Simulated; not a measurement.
# Honeycomb GaP monolayer in a perpendicular field, part 2 of 2

What dipole does a perpendicular field induce in the honeycomb GaP monolayer, and does the gap follow? A positive field points along +c.

Plane-wave DFT, PBE-D3(BJ), built-in PAW.

So far. Step 2 (Relaxing the slab): The lattice constant a goes from 3.900 to 3.881 Å.

## Step 3: Atoms held, field 0

A sawtooth potential applies the field, turning back in the middle of the vacuum. With the dipole correction the typed value is the field outside the slab. The induced dipole is small, so the SCF threshold is tight.

The cell differs from the one that the last finished run ended in (c 31.800 → 18.398 Å).

input.yaml reads:

```yaml
crystal:
  lattice:
    - [3.8807940296, 0.0, 0.0]
    - [-1.9403970148, 3.3608662165, 0.0]
    - [0.0, 0.0, 18.3977573819]
  atoms:
    - { symbol: P, position: [0.6666666667, 0.3333333333, 0.489190058] }
    - { symbol: Ga, position: [0.3333333333, 0.6666666667, 0.510809942] }
kpoints:
  mp_grid: { grid: [12, 12, 1] }
  band_path:
    path: [[0, 0, 0], [0.5, 0, 0], [0.33333333, 0.33333333, 0], [0, 0, 0]]
    npoints: 16
hamiltonian:
  xc: pbe
  dispersion: d3bj
scf:
  occupations: { method: fermi_dirac, width: 0.02585 }
  convergence: { dr2_threshold: 1.0e-10 }
efield:
  axis: 3
  dipole_correction: true
  ramp_position: 0.97
  ramp_width: 0.06
  amplitude: 0
output:
  dos: { projected: true, e_range: [-6, 5] }
  write_potential: true
  write_density: true
  volumetric_format: npy
  elf: true
```

Run with:

```console
dft run input.yaml --threads 2 --pin off --max-ram 3072MiB --backend cpu --events-out ev --progress --plain --runs-dir out
```

Numbers of over 12 decimals in the logs are rounded to 6 here.

The log of the run:

```text
[...]
Crystal: 2 atoms, lattice volume = 239.959 Å³
Basis set: ecut = 420 eV, 4753 PW (Γ)
Bands: 13, of which v1, the nominal top of the filled ones, is band 9 counted from 1 (8 counted from 0)
Symmetry: 6 space group operations
[...]
k-points: 19 of 144 (time reversal used)
[...]
SCF iter   1: F=—  HF=-4538.948809 eV  |F-HF|=—  |Δ(HF+E_count)|=         —  Δρ=1.54e-3  dr2=9.41e-3  ethr=1.77e-3  p=0.061 e·Å  D=4.61e-2 V/Å  ΔV_dip=-0.85 eV  dr2_dipole=1.82e-4  V_vac-E_F(+/−)=3.90/4.75 eV  ⟨swp⟩=8.2  Hψ=1945  notcnv=0
efield: sawtooth ramp at fractional position 0.9700 (set: `efield.ramp_position`, or a place that a band, a saddle search or an elastic batch's reference lends), width 0.0600; the density the first Hamiltonian is built on has a dipole p = 0.061 e·Å; the dipole correction subtracts the counter field D = 4.61e-2 V/Å, which shifts the + side's vacuum level by -0.85 eV against the − side's; the planar-averaged density in the ramp window peaks in size at 1.3e-5 e/Å³
[...]
SCF iter   2: F=—  HF=-4538.947927 eV  |F-HF|=—  |Δ(HF+E_count)|=   8.82e-4  Δρ=7.68e-4  dr2=4.41e-3  ethr=5.23e-5  p=0.050 e·Å  D=3.78e-2 V/Å  ΔV_dip=-0.70 eV  dr2_dipole=5.56e-4  V_vac-E_F(+/−)=4.06/4.75 eV  ⟨swp⟩=3.8  Hψ=721  notcnv=0
[...]
SCF iter   9: F=-4538.947772 eV  HF=-4538.947772 eV  |F-HF|=6.37e-11  |Δ(HF+E_count)|=   5.16e-9  Δρ=1.53e-7  dr2=4.43e-11  ethr=1.00e-12  p=0.058 e·Å  D=4.40e-2 V/Å  ΔV_dip=-0.81 eV  dr2_dipole=1.52e-13  V_vac-E_F(+/−)=4.04/4.85 eV  ⟨swp⟩=5.4  Hψ=1024  notcnv=0
SCF 1 converged in 9 iterations: F = -4538.947772 eV  dr2 = 4.43e-11
[...]
NSCF: frozen V_eff on 49 k-points
efield: sawtooth ramp at fractional position 0.9700 (kept from the solve that this one continues, or follows in the run), width 0.0600; the density the first Hamiltonian is built on has a dipole p = 0.058 e·Å; the dipole correction subtracts the counter field D = 4.40e-2 V/Å, which shifts the + side's vacuum level by -0.81 eV against the − side's; the planar-averaged density in the ramp window peaks in size at 4.2e-6 e/Å³
WARN: The output density's exchange-correlation potential varies sharply where the density is thin. Do not read a vacuum level from v_tot or v_xc, or from such a field of the output density. On a cell that repeats whose density bears no net charge and no dipole along the vacuum's axis use v_es (v_loc + v_h of the components); under efield.dipole_correction with no amplitude use v_es + v_field, which holds any externa [...]
SCF converged after 9 iterations
Free energy (F): -4538.947772 eV
[...]
Internal energy: -4538.947772 eV  (E = F + TS)
E sigma→0 (E₀):  -4538.947772 eV
Fermi energy:    -2.415544 eV
Dipole field:    D = 0.043993 V/Å  (p = 0.058339 e·Å, saw-weighted, corrected)
Work function:   Φ+ = 4.0420 eV   Φ− = 4.8514 eV
Levels:          The Fermi level and band energies are counted from a zero that moves with the ramp; work functions are not
[...]
--- Band table (eV; the first three rows and the last of 19) ---
  k-point 0: bands = [... 5 lower, -14.3309, -5.6070, -3.7355, -3.7355, -1.5436, 0.4708, 1.5737, 1.5737]
  k-point 1: bands = [... 5 lower, -14.2593, -5.5743, -4.4137, -3.8756, -0.9718, 0.5586, 1.5144, 1.8622]
  k-point 2: bands = [... 5 lower, -14.0470, -5.9569, -5.0695, -4.2106, -0.4231, 0.6615, 1.8447, 2.2364]
  k-point 18: bands = [... 5 lower, -12.2615, -9.4910, -6.9028, -3.3063, -1.1222, 2.4356, 2.9511, 4.3962]
```

Run time: 6.4 s. Hardware: 2 threads of Arm Neoverse V2, shared host; peak memory 0.41 GiB.

Reading the cycles: dr2 is the Hartree energy of the density residual (eV), the measure of convergence; HF is the Harris–Foulkes estimate of the energy, which meets the free energy F at convergence.

Numbers from this step:

| Quantity | Value |
| --- | --- |
| gap on the k-mesh | 1.763 eV |
| dipole along the normal | 0.05834 e·Å |
| gap along the path | 1.763 eV |
| smallest direct gap along the path | 2.184 eV |
| step between the vacuum levels | -0.8094 eV |
| ionisation energy, upper face | 4.933 eV |
| electron affinity, upper face | 3.170 eV |
| ionisation energy, lower face | 5.742 eV |
| gap, the smaller of path and mesh | 1.763 eV |

Running mean over a fixed 2.5 Å (it still follows the layers) of the planar mean; the ramp of the sawtooth is left out. The electron's electrostatic potential energy less the Fermi level by z:

z (Å), electron's electrostatic potential energy less the Fermi level (eV) and a bar from the least value:
```
     2.80       4.85 ##############################
     3.09       4.85 ##############################
     3.53       4.85 ##############################
     3.83       4.85 ##############################
     4.12       4.85 ##############################
     4.56       4.85 ##############################
     4.86       4.85 ##############################
     5.15       4.85 ##############################
     5.59       4.84 ##############################
     5.89       4.82 ##############################
     6.33       4.74 ##############################
     6.62       4.59 #############################
     6.92       4.27 ############################
     7.36       2.91 ########################
     7.65       1.15 ###################
     7.95      -0.94 #############
     8.39      -3.64 #####
     8.68      -4.77 ##
     8.98      -5.41 
     9.42      -5.52 
     9.71      -4.98 ##
    10.01      -3.68 #####
    10.45      -0.80 ##############
    10.74       1.03 ###################
    11.04       2.36 #######################
    11.48       3.48 ##########################
    11.77       3.79 ###########################
    12.07       3.93 ###########################
    12.51       4.01 ############################
    12.80       4.03 ############################
    13.25       4.04 ############################
    13.54       4.04 ############################
    13.84       4.04 ############################
    14.28       4.04 ############################
    14.57       4.04 ############################
    14.87       4.04 ############################
    15.31       4.04 ############################
    15.60       4.04 ############################
```

The density of states has structure finer than the step of the table below, so its rows give means over 0.25 eV, whole bins alone (the curve runs from -6 to 2.85 eV). Peaks (eV: height): -3.160: 2.58, -2.530: 3.73, -2.200: 5.93, 1.360: 6.65, 2.020: 2.51.

Table of density of states by energy, zero at the Fermi level of the run, which the smearing sets inside the gap; means over each step:

```csv
energy (eV),density of states (states/eV a cell)
-5.75,0.411
-5.50,0.381
-5.25,0.336
-5.00,0.292
-4.75,0.277
-4.50,0.342
-4.25,0.729
-4.00,0.730
-3.75,0.806
-3.50,0.906
-3.25,1.34
-3.00,1.09
-2.75,1.40
-2.50,2.04
-2.25,1.54
-2.00,1.61
-1.75,1.48
-1.50,1.67
-1.25,1.43
-1.00,0.731
-0.75,8.8e-4
-0.50,0
-0.25,0
0.00,0
0.25,0
0.50,0
0.75,1.4e-4
1.00,0.0327
1.25,1.34
1.50,2.20
1.75,1.47
2.00,2.19
2.25,1.92
2.50,0.894
```

The projected DOS per atom has structure finer than the step of the table below, so its rows give means over 0.25 eV, whole bins alone (the curve runs from -5.96 to 2.86 eV). Peaks (eV: height): -3.170: 0.776, -2.540: 1.56, -2.180: 1.60, -1.280: 1.03, 1.420: 1.24, 2.050: 1.13.

Layers: GaP from below. Table of projected DOS per atom by energy from the Fermi level; means over each step:

energy from the Fermi level (eV), projected DOS per atom (states/eV) and a bar:
```
    -5.75       0.20 ######
    -5.50       0.19 ######
    -5.25       0.17 #####
    -5.00       0.15 ####
    -4.75       0.14 ####
    -4.50       0.18 #####
    -4.25       0.35 ###########
    -4.00       0.36 ###########
    -3.75       0.40 ############
    -3.50       0.45 ##############
    -3.25       0.61 ###################
    -3.00       0.57 #################
    -2.75       0.74 ######################
    -2.50       0.92 ############################
    -2.25       0.64 ###################
    -2.00       0.84 #########################
    -1.75       0.73 ######################
    -1.50       0.82 #########################
    -1.25       0.79 ########################
    -1.00       0.36 ###########
    -0.75       0.01 
    -0.50       0.00 
    -0.25       0.00 
     0.00       0.00 
     0.25       0.00 
     0.50       0.00 
     0.75       0.00 
     1.00       0.02 #
     1.25       0.54 ################
     1.50       0.99 ##############################
     1.75       0.70 #####################
     2.00       0.99 ##############################
     2.25       0.86 ##########################
     2.50       0.42 #############
```

The electronic bands at the labelled points (eV, zero at the Fermi level of the run, which the smearing sets inside the gap):

```csv
point,band 7,band 8,band 9,band 10,band 11,band 12,band 13
Γ,-3.19,-1.32,-1.32,0.87,2.89,3.99,3.99
halfway,-4.71,-2.41,-2.18,1.92,2.99,4.52,5.06
M,-7.06,-2.78,-1.32,1.18,1.79,5.89,6.54
halfway,-7.03,-3.77,-1.13,1.36,3.24,5.56,6.48
K,-7.08,-4.49,-0.89,1.29,4.85,5.37,6.81
halfway,-5.10,-2.82,-2.20,2.53,3.59,4.08,4.82
Γ,-3.19,-1.32,-1.32,0.87,2.89,3.99,3.99
```

The electronic bands as a text plot (rows in eV, shown from -7.1 to 4.0 only):

```
    3.8 |++++                       +            ++++++++++++++++
    3.3 |      ++                  +                  ++++++
    2.8 |++++++  +++++            +                         +++++
    2.4 |             +++       ++               +++++++++
    1.9 |    +++++++++   +++++++               ++         +++
    1.5 |  ++         ++++++   ++++++++++++++++              ++
    1.0 |++                 +++                                ++
    0.5 |
    0.1 |
   -0.4 |
   -0.9 |                            ********
   -1.3 |****             ***********        ***             ****
   -1.8 |  * ****     ****                      ****     ******
   -2.2 |   *    *****                              *****   *
   -2.7 |    ******   *********                     ********
   -3.2 |******                ***                 *      *******
   -3.6 |      **                 **            ***      *
   -4.1 |        **                 ***      ***       **
   -4.5 |          *                   ******         *
   -5.0 |           *                               **
   -5.5 |            *                             *
   -5.9 |             **                         **
   -6.4 |               *                      **
   -6.8 |                **********************
         Γ                   M           K                      Γ
```

Valence density in the ca plane at fractional y = 0.333, with atoms of P within 0.2 Å of it. It is the smooth field of the valence electrons, not physical close to the nuclei.

Values in e/Å³, 5 rows by 16 columns, each cell a mean:
```
0.00 0.00 0.00 0.00 0.00 0.00 0.05 0.44 0.41 0.05 0.00 0.00 0.00 0.00 0.00 0.00
0.00 0.00 0.00 0.00 0.00 0.00 0.10 0.45 0.43 0.06 0.00 0.00 0.00 0.00 0.00 0.00
0.00 0.00 0.00 0.00 0.00 0.00 0.06 0.47 0.43 0.05 0.00 0.00 0.00 0.00 0.00 0.00
0.00 0.00 0.00 0.00 0.00 0.00 0.02 0.15 0.21 0.03 0.00 0.00 0.00 0.00 0.00 0.00
0.00 0.00 0.00 0.00 0.00 0.00 0.02 0.14 0.20 0.03 0.00 0.00 0.00 0.00 0.00 0.00
```
Columns run along c (18.4 Å), rows up along a (3.9 Å). Atoms in or near the plane, at fractional coordinates: P at (0.49, 0.67).

ELF in the ca plane at fractional y = 0.333, with atoms of P within 0.2 Å of it. It is the smooth field of the valence electrons, not physical close to the nuclei.

Ten even steps from '0' (0.00) to '9' (0.92), each cell a mean:
```
00000000000000002467888864210000000000000000
00000000000000014789856876420000000000000000
00000000000000025899601786421000000000000000
00000000000000025799713886421000000000000000
00000000000000013689988875310000000000000000
00000000000000001246777654210000000000000000
00000000000000000012333332100000000000000000
00000000000000000001223332100000000000000000
00000000000000000123555543100000000000000000
```
Columns run along c (18.4 Å), rows up along a (3.9 Å). Atoms in or near the plane, at fractional coordinates: P at (0.49, 0.67).

Electrostatic potential energy in the ca plane at fractional y = 0.333, with atoms of P within 0.2 Å of it. With pseudopotentials it is smooth inside the atoms' cores, unlike the true potential.

Ten even steps from '0' (-19 eV) to '9' (2 eV), each cell a mean:
```
99999999999999999998644789999999999999999999
99999999999999999996100389999999999999999999
99999999999999999984000079999999999999999999
99999999999999999994000179999999999999999999
99999999999999999997301589999999999999999999
99999999999999999998766789999999999999999999
99999999999999999999876788999999999999999999
99999999999999999999876678999999999999999999
99999999999999999999876789999999999999999999
```
Columns run along c (18.4 Å; values clipped at the 3rd and 97th percentile), rows up along a (3.9 Å). Atoms in or near the plane, at fractional coordinates: P at (0.49, 0.67).

The gap is 1.76 eV, with the valence edge 4.93 eV and the conduction edge 3.17 eV under the upper vacuum level.

## Step 4: Atoms held, field 0.1 V/Å

Changes to input.yaml since step 3:

```diff
@@ -24,5 +24,4 @@
   ramp_width: 0.06
-  amplitude: 0
+  amplitude: 0.1
 output:
-  dos: { projected: true, e_range: [-6, 5] }
   write_potential: true
@@ -30,2 +29 @@
   volumetric_format: npy
-  elf: true
```

The log of the run:

```text
[...]
Crystal: 2 atoms, lattice volume = 239.959 Å³
Basis set: ecut = 420 eV, 4753 PW (Γ)
Bands: 13, of which v1, the nominal top of the filled ones, is band 9 counted from 1 (8 counted from 0)
Symmetry: 6 space group operations
[...]
k-points: 19 of 144 (time reversal used)
[...]
--- Band table (eV; the first three rows and the last of 19) ---
  k-point 0: bands = [... 5 lower, -14.3286, -5.6018, -3.7332, -3.7332, -1.5428, 0.5472, 1.5759, 1.5759]
  k-point 1: bands = [... 5 lower, -14.2569, -5.5688, -4.4123, -3.8733, -0.9692, 0.6328, 1.5171, 1.8644]
  k-point 2: bands = [... 5 lower, -14.0446, -5.9524, -5.0676, -4.2083, -0.4177, 0.7201, 1.8577, 2.1559]
  k-point 18: bands = [... 5 lower, -12.2587, -9.4887, -6.9006, -3.3063, -1.1102, 2.4491, 2.9465, 4.3890]
[key lines of the parts left out:]
SCF converged after 10 iterations
Free energy (F): -4538.954704 eV
Fermi energy:    -2.415130 eV
Dipole field:    D = 0.060555 V/Å  (p = 0.080302 e·Å, saw-weighted, corrected)
```

Run time: 6.2 s. Hardware: 2 threads; peak memory 0.39 GiB.

The dipole is 0.0803 e·Å, 0.0220 e·Å from its value without field, and the gap 1.764 eV.

## Step 5: Single point, field -0.1 V/Å

Changes to input.yaml since step 4:

```diff
@@ -24,3 +24,3 @@
   ramp_width: 0.06
-  amplitude: 0.1
+  amplitude: -0.1
 output:
```

The log of the run:

```text
[...]
Crystal: 2 atoms, lattice volume = 239.959 Å³
Basis set: ecut = 420 eV, 4753 PW (Γ)
Bands: 13, of which v1, the nominal top of the filled ones, is band 9 counted from 1 (8 counted from 0)
Symmetry: 6 space group operations
[...]
k-points: 19 of 144 (time reversal used)
[...]
--- Band table (eV; the first three rows and the last of 19) ---
  k-point 0: bands = [... 5 lower, -14.3345, -5.6136, -3.7391, -3.7391, -1.5460, 0.3680, 1.5702, 1.5702]
  k-point 1: bands = [... 5 lower, -14.2629, -5.5812, -4.4164, -3.8793, -0.9764, 0.4596, 1.5051, 1.6763]
  k-point 2: bands = [... 5 lower, -14.0507, -5.9627, -5.0728, -4.2142, -0.4310, 0.5862, 1.7450, 2.0205]
  k-point 18: bands = [... 5 lower, -12.2656, -9.4945, -6.9064, -3.3076, -1.1357, 2.4186, 2.9540, 4.3997]
[key lines of the parts left out:]
SCF converged after 10 iterations
Free energy (F): -4538.943037 eV
Fermi energy:    -2.417417 eV
Dipole field:    D = 0.027400 V/Å  (p = 0.036335 e·Å, saw-weighted, corrected)
```

Wall time 6.1 s (2 threads); peak memory 0.39 GiB.

The dipole is 0.0363 e·Å, -0.0220 e·Å from its value without field, and the gap 1.762 eV.

## Step 6: Response, atoms held

This step: plane-wave DFT, PBE-D3(BJ), built-in PAW; response to a field along the normal, atoms held.

The dipoles give the slope, and the difference of two potentials shows where the field is screened.

This step gave:

```
equivalent conductor thickness p/(ε₀AE) : 3.050 Å
distance between the outer atoms        : 0.3978 Å
```

The dipole of the cell by applied field:

```csv
applied field (V/Å),dipole of the cell (e·Å)
-0.1000,0.0363
0.0000,0.0583
0.1000,0.0803
```

Local field over the applied field, running mean. From the potentials at -0.1 and 0.1 V/Å; running mean over 2.5 Å. Local field over applied field against z:

```csv
z (Å),local field over applied field
4.5,0.998
5.0,0.994
5.5,0.983
6.0,0.953
6.5,0.885
7.0,0.755
7.5,0.580
8.0,0.404
8.5,0.241
9.0,0.130
9.5,0.138
10.0,0.252
10.5,0.411
11.0,0.592
11.5,0.768
12.0,0.890
12.5,0.954
13.0,0.982
13.5,0.994
14.0,0.998
```

Electrons, planar mean, per unit field. Table of induced electron density by z:

```csv
z (Å),induced electron density (e/Å³ per V/Å)
4.12,2.8e-6
4.42,5.9e-6
4.86,1.7e-5
5.15,3.4e-5
5.59,9.3e-5
5.89,1.8e-4
6.18,3.2e-4
6.62,7.6e-4
6.92,0.00127
7.21,0.00203
7.65,0.00339
7.95,0.00379
8.39,0.00216
8.68,3.0e-4
8.98,-2.3e-4
9.42,7.2e-4
9.71,-1.8e-4
10.01,-0.00225
10.45,-0.00381
10.74,-0.00342
11.19,-0.00213
11.48,-0.00138
11.77,-8.5e-4
12.22,-3.9e-4
12.51,-2.2e-4
12.80,-1.2e-4
13.25,-4.9e-5
13.54,-2.6e-5
13.98,-9.5e-6
14.28,-4.8e-6
```

The smaller of the gaps on the path and on the k-mesh, counted as 0 under 0.03 eV. The gap stays at 1.76 eV for applied field from -0.1 to 0.1 V/Å.

By hand: between -0.1 and 0.1 V/Å the dipole changes by 0.04397 e·Å, a slope of 0.2198 e·Å²/V. A perfect conductor of thickness t has p = ε₀AEt, so t = 180.95 × 0.2198 / 13.043 = 3.05 Å (e/ε₀ = 180.95 V·Å, A in Å²).

The induced dipole is that of a conductor 3.05 Å thick.

## Step 7: Summary of results

* gap without field: 1.76 eV
* ionisation energy, upper face: 4.93 eV
* electron affinity, upper face: 3.17 eV
* step between the vacuum levels: -0.809 eV
* equivalent conductor thickness, atoms held: 3.05 Å

The induced dipole equals that of a perfect conductor 3.05 Å thick, while the outer atoms lie 0.40 Å apart; an out-of-plane ε follows only once a thickness t is chosen, by 1 − 1/ε = 3.05 Å / t. The two faces differ: the vacuum level above lies 0.81 eV lower than the one below. The gap stays within 0.01 eV of 1.76 eV over the fields run, up to 0.1 V/Å in size. Semilocal functionals give gaps that are too small, and excitons are not included. Spin-orbit coupling is left out.

[Logs are printed without paths, hosts, clocks, repeated set-up lines and the standing remarks that a program may print on its own settings, such as how far it seeks lower states.]

[Hosts, paths, dates, database ids (printed as entryN), source tags and the programs' standing remarks are cut or masked in the printed files.]

[Maps of the electrostatic potential energy from the program leave out the sawtooth potential of an applied field or a dipole correction, so their vacuum need not be flat; planar profiles and work functions include it.]

[The density of states shown here was stored with 400 of the rows of the run's finer table, so its peaks can read low, often by over a quarter, or be missed, and its means over a window can be off by a tenth or more.]
